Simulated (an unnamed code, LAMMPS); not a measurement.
# Liquid K(F,Br) at 930 K (94 atoms): cost and accuracy of settings, part 3 of 3

Aim: see how far forces, energy, pressure and gap of liquid K(F,Br) at 930 K (94 atoms) move when the settings change, and what each change costs. A setting counts as converged where the r.m.s. difference of forces stays under 1 % of the r.m.s. force.

unnamed code; Kohn-Sham DFT, PBE, PAW (set soft_2), plane waves.

The cell: 47 K, 18 F and 29 Br. The starting topology of bonds comes from the classical model. The ion parameters were fitted for water, not for melts. Only the Γ point is sampled, in a cell whose shortest periodic width is 15 Å.

So far. Step 7 (Functional r2SCAN (500 eV)): Forces differ from the reference by 30 meV/Å r.m.s., 10 % of their size; the pressure by -0.56 GPa and the gap by +0.58 eV. Step 8 (Another setting: hamiltonian.dispersion = "d4"): Forces differ from the reference by 122 meV/Å r.m.s., 42 % of their size. The program warns that the dispersion model switches parameters near this geometry, so part of the change in forces and pressure may be an artefact.

### Step 10. What the reference run shows

The comparisons rest on this run, so its electronic structure is set out here.

Length of the force by element:

```csv
element,coordination,atoms,mean length of the force (eV/Å),spread,least,most
Br,all,29,0.386,0.240,0.0862,1.24
F,all,18,0.460,0.209,0.152,1.00
K,all,47,0.475,0.235,0.130,1.16
```

Löwdin charges by element (they lack the spilled electrons, 0.034 e an atom on average):

```csv
element,coordination,atoms,mean charge (e),spread,least,most
Br,all,29,-0.676,0.01,-0.698,-0.660
F,all,18,-0.793,0.0031,-0.798,-0.787
K,all,47,0.789,0.0262,0.733,0.832
```

Bader charges by element:

```
element  coordination  atoms  mean Bader charge (e)  spread   least    most
     Br           all     29                 -0.836  0.0164  -0.869  -0.800
      F           all     18                 -0.878  0.0084  -0.896  -0.862
      K           all     47                  0.852  0.0144   0.815   0.881
```

Density of states as counts of states in windows of 1 eV (from the Fermi level), total and the larger projections:

```
from (eV)  to (eV)  total   Br p   F p   K s    K p
      -14      -13  191.1    0.5   0.3   0.7  173.0
      -13      -12   16.1    0.0   0.1   0.0   15.6
      -12       -5    0.0    0.0   0.0   0.0    0.0
       -5       -4    0.3    0.0   0.2   0.0    0.0
       -4       -3   75.0   25.8  45.3   2.5    0.4
       -3       -2  188.2  124.2  57.5   3.4    0.8
       -2       -1   18.6   16.6   1.6   0.2    0.0
       -1        1    0.0    0.0   0.0   0.0    0.0
        1        2    2.0    0.0   0.0   1.6    0.0
        2        3   14.6    0.8   0.2  10.9    0.1
        3        4   38.5    1.6   0.4  22.3    0.2
        4        5   74.4    1.2   0.4  20.5    0.1
```

Between -26 and -14 eV lie 169 more states.

The stored curve holds about 658 of the 752 electrons; the rest, give or take the few that broadening carries across the Fermi level, lie in deeper levels below its range.

The levels nearest the highest filled one (over half full), pooled over k-points and spins:

```csv
level less the highest filled one (eV),occupation
-0.243,2
-0.226,2
-0.152,2
-0.140,2
-0.053,2
0,2
3.21,0
3.93,0
4.15,0
4.21,0
4.28,0
4.34,0
```

Electrostatic potential energy in the ac plane at fractional y = 0.492, with atoms of K and F and Br within 0.2 Å of it. With pseudopotentials it is smooth inside the atoms' cores, unlike the true potential.

Ten even steps from '0' (-43 eV) to '9' (7 eV), each cell a mean:
```
9999876457999999851004789998999999999899999
9999875457999999986567889999999999875568899
9999988888999999999999998888999998730015899
9999999999999999999999998877899999741026899
9989999999987778999999998878899999887778999
9989999999875457899998899999999999999999999
9999999999987678999998999999999999999999999
9988899999999999999999999999999999999999999
8522378999999669999998778999999999999999999
7200058999999779999973125899999999999999998
8644578999999999999974236899999999999999999
9988999999999999999998889999999999999999999
9999998889999999999999999999999999999999999
9999962015899999999999999977999999999999999
9999840003899999998999999999999999999999999
9999985458999999742489999999999998435999999
9999999999999998620279998643478997103899888
8999999986556899887899997300048999889999888
9999999862002689999999998632368999999999999
9999999874224789999999999888899999999999999
3589999998888999999999999998899999999999975
0038999999999999999999999742258999999999820
0158999999999999987778998400006999999999851
7899998889999999852015899731148999999999998
```
Columns run along a (15.2 Å; values clipped at the 3rd and 97th percentile), rows up along c (15.2 Å). Atoms in or near the plane, at fractional coordinates: K at (0.86, 0.88), K at (0.63, 0.26), K at (0.45, 0.99), K at (0.07, 0.60), F at (0.82, 0.32), Br at (0.00, 0.09), Br at (0.64, 0.05).

Valence density in the ac plane at fractional y = 0.492, with atoms of K and F and Br within 0.2 Å of it. It is the smooth field of the valence electrons, not physical close to the nuclei.

Ten steps, logarithmic in the rise over the least value, from '0' (0.00 × 1e0 e/Å³) to '9' (8.86 × 1e0 e/Å³), each cell a mean:
```
1000135553100001257876311223321000000000000
0000135553111121124543100000000000135542100
0000012221011222100000000111000001368875200
0111000000001111000000001333210001367775200
2454210000023432000112211233210000123331001
2455310000135653100245532110000000000000001
1222100000124442100235431000000000000000000
0122210000012332100011210000000000000000000
2577641000024664210023442100111000000000000
3688752000024564200146775311122100000000001
2466531000001221000136765210111100000000000
0011111110000000000012332111100000000000000
0000123332110000000000001344310000000000000
0001345555310000000000002465420000000000000
0001355455321001233221001233210001222100000
0001234544210012455542100112100025887410000
0000012222111113455542112466641125998421111
0000000124554212344321113688863112454211111
0000000147886411111110002567642000000000010
2210000135775310000000000122210000000000112
5442100012222100000000001123321000000001244
4553200000111100000000012455543200000012455
5553100001111100013332113553454210000001355
3321112221111100257775312455553200000000123
```
Columns run along a (15.2 Å), rows up along c (15.2 Å). Atoms in or near the plane, at fractional coordinates: K at (0.86, 0.88), K at (0.63, 0.26), K at (0.45, 0.99), K at (0.07, 0.60), F at (0.82, 0.32), Br at (0.00, 0.09), Br at (0.64, 0.05).

Mean Löwdin charges: Br -0.68, F -0.79, K +0.79 e (they miss 0.43 % of the electrons, so they add up to more than the cell's charge). Mean Bader charges: Br -0.84, F -0.88, K +0.85 e. The largest share in the top eV of filled states is Br p (74 % of the projected weight), and in the lowest eV of empty states K s (84 % of the projected weight).

### Step 11. Structure statistics

These statistics describe the geometry on which the runs were made.

Density 2.12 g/cm³, 37.54 Å³ an atom.

g(r), total and by pair (bins of 0.2 Å):

```
r (Å)  total   K-K  K-Br   K-F  Br-Br  Br-F   F-F
 2.30   0.06  0.00  0.00  0.31   0.00  0.00  0.00
 2.50   0.85  0.00  0.00  4.42   0.00  0.00  0.00
 2.70   1.25  0.00  0.00  6.55   0.00  0.00  0.00
 2.90   1.09  0.00  1.08  3.97   0.00  0.00  0.00
 3.10   1.35  0.00  3.21  1.56   0.00  0.00  1.77
 3.30   1.47  0.82  3.21  0.94   0.00  0.00  2.40
 3.50   1.41  0.64  3.05  0.55   0.00  0.87  2.81
 3.70   1.25  1.38  1.82  0.13   0.23  1.35  3.81
 3.90   0.92  1.50  0.75  0.45   0.66  1.39  0.00
 4.10   0.98  1.14  0.80  0.30   1.59  1.92  0.52
 4.30   1.00  1.37  0.67  0.54   0.91  1.74  1.43
 4.50   0.94  1.57  0.41  0.25   1.99  1.20  1.28
 4.70   1.06  1.90  0.24  0.37   2.43  1.21  1.95
 4.90   0.86  1.01  0.55  0.55   0.41  2.02  1.41
 5.10   1.17  1.56  0.52  1.41   1.92  1.12  1.00
 5.30   0.92  1.28  0.51  0.83   1.07  0.96  1.85
 5.50   0.78  0.76  0.75  0.88   0.99  0.71  0.29
 5.70   0.95  0.86  0.76  0.87   1.86  1.24  0.27
 5.90   1.10  0.88  1.09  1.52   0.86  1.31  0.50
 6.10   0.89  0.82  0.91  0.85   1.17  0.94  0.47
 6.30   1.08  0.96  1.27  1.29   0.93  0.74  0.66
 6.50   0.99  0.78  1.22  1.25   0.80  0.70  0.61
 6.70   1.09  0.88  1.28  1.22   0.82  0.96  1.34
 6.90   0.90  0.64  1.17  1.35   0.56  0.45  0.36
 7.10   0.92  0.73  1.27  0.92   0.79  0.69  0.35
 7.30   1.19  0.86  1.73  1.03   1.00  0.86  1.14
 7.50   0.96  0.99  1.04  0.97   0.72  0.67  1.55
```

Bonds by pair of elements; cutoffs follow the first minimum of g(r), held within bounds set by covalent radii, and pairs that aren't listed don't count as bonded:

| pair A-B | cutoff (Å) | bonds | mean length (Å) | spread (Å) | shortest (Å) | B about A | A about B |
| --- | --- | --- | --- | --- | --- | --- | --- |
| K-Br | 3.98 | 144 | 3.39 | 0.264 | 2.81 | 3.06 | 4.97 |
| K-F | 3.46 | 84 | 2.81 | 0.244 | 2.34 | 1.79 | 4.67 |

The cutoff for K-Br falls short of the minimum of g(r), so counts run low and odd coordinations can be artefacts.

How many atoms have how many bonded neighbours:

```csv
element,mean,3,4,5,6
Br,4.97,1,4,19,5
F,4.67,1,4,13,0
K,4.85,3,11,23,10
```

First main peaks of g(r), for some of the pairs, lie near 3.3 Å (K-Br), 2.7 Å (K-F), 4.1 Å (Br-F) and 3.6 Å (F-F).

The surroundings of Br92, which bears the longest force, nearest first, numbered as they follow in the input and with coordinates relative to it.

| atom | x | y | z | distance (Å) | bonds | Löwdin charge (e) | Fx | Fy | Fz (eV/Å) |
| --- | --- | --- | --- | --- | --- | --- | --- | --- | --- |
| Br92 | 0.00 | 0.00 | 0.00 | 0.00 | 4 | -0.68 | -0.40 | 1.01 | 0.61 |
| K6 | 0.02 | -2.71 | -0.75 | 2.81 | 5 | 0.79 | 0.27 | -1.12 | -0.17 |
| K24 | 2.37 | 0.45 | -1.84 | 3.03 | 5 | 0.76 | 0.53 | 0.19 | -0.20 |
| K26 | -2.91 | 1.98 | -0.85 | 3.62 | 5 | 0.83 | 0.23 | 0.03 | 0.03 |
| K35 | -0.47 | -1.13 | 3.47 | 3.68 | 6 | 0.75 | 0.14 | -0.13 | -0.16 |
| F52 | -2.74 | 0.84 | -2.99 | 4.14 | 5 | -0.79 | -0.23 | -0.34 | -0.06 |
| Br67 | 2.19 | -2.52 | 2.47 | 4.15 | 5 | -0.67 | 0.06 | -0.13 | 0.05 |
| K47 | -3.77 | -1.69 | -1.44 | 4.37 | 5 | 0.82 | 0.06 | -0.12 | -0.47 |
| Br66 | 0.39 | -0.66 | -4.42 | 4.48 | 5 | -0.66 | 0.16 | -0.08 | -0.28 |
| K33 | 3.64 | 0.70 | 2.74 | 4.61 | 5 | 0.78 | 0.20 | 0.02 | -0.40 |
| K36 | -1.06 | 3.10 | 3.30 | 4.65 | 5 | 0.80 | -0.11 | 0.16 | -0.18 |
| Br89 | -3.33 | -2.65 | 1.98 | 4.70 | 5 | -0.68 | 0.19 | -0.11 | -0.32 |
| F56 | -2.64 | 3.81 | 0.88 | 4.72 | 5 | -0.80 | -0.16 | 0.26 | 0.63 |

The column of bonds counts only the pairs K-Br within 3.98 Å, K-F within 3.46 Å; other neighbours, such as metal atoms beside each other in a compound, aren't counted, and periodic images can show an atom twice.

### Step 12. Outcome

* free energy per atom: -1783.7348 eV/atom
* pressure: -0.361 GPa
* r.m.s. force component: 0.2905 eV/Å
* gap (highest filled to lowest empty level): 3.214 eV
* wall time of the 6 DFT runs: 3.7 min

What this shows: No finished run tests a higher cutoff or a denser k-mesh on its own, so convergence there is open. Of the numerical variants, cutoff 250 eV (7.6 %) and cutoff 200 eV (20 %) lie over 1 %. Hamiltonian.dispersion = "d4" (42 %) is in doubt, since the dispersion model switches parameters near this geometry. The change to functional r2SCAN (500 eV) moves the forces by 30 meV/Å r.m.s. (10 %). Left aside here: spin polarised (0.005 meV/Å) and hamiltonian.dispersion = "d4" (122 meV/Å).

Between filled and empty levels lie 3.21 eV (at Γ alone); a semilocal functional tends to put such gaps too low. In a disordered cell it changes from sample to sample and from frame to frame.

Caveats: In the spin-polarised runs the search for a state of lower energy was switched off. The force components of 0.29 eV/Å r.m.s. come partly from thermal motion and partly from the difference between the classical potential and DFT. The pressure of a single frame lacks the kinetic term.

Wall times in the study that this comes from, which may hold more runs than are used here (K47Br29F18, 94 atoms), on shared hosts:

| program | run | level | k-mesh | cutoff | hardware | wall time |
| --- | --- | --- | --- | --- | --- | --- |
| unnamed code | SCF and DOS | PBE | 1×1×1 | 420 eV | 8 threads of Intel Xeon 6975P-C (Granite Rapids) | 88 s |
| unnamed code | SCF and DOS (altered settings) | PBE | 1×1×1 | 200 eV | 8 threads of Intel Xeon 6975P-C (Granite Rapids) | 9.7 s |
| unnamed code | SCF and DOS (altered settings) | PBE | 1×1×1 | 250 eV | 8 threads of Intel Xeon 6975P-C (Granite Rapids) | 11 s |
| unnamed code | SCF and DOS | PBE, spin-polarised | 1×1×1 | 420 eV | 8 threads of Intel Xeon 6975P-C (Granite Rapids) | 35 s |
| unnamed code | SCF and DOS | r2SCAN | 1×1×1 | 500 eV | 8 threads of Intel Xeon 6975P-C (Granite Rapids) | 58 s |
| unnamed code | SCF and DOS | PBE+D4 | 1×1×1 | 420 eV | 8 threads of Intel Xeon 6975P-C (Granite Rapids) | 22 s |

[Logs are printed without paths, hosts, clocks, repeated set-up lines and the standing remarks that a program may print on its own settings, such as how far it seeks lower states.]

[Hosts, paths, dates, database ids (printed as entryN), source tags and the programs' standing remarks are cut or masked in the printed files.]
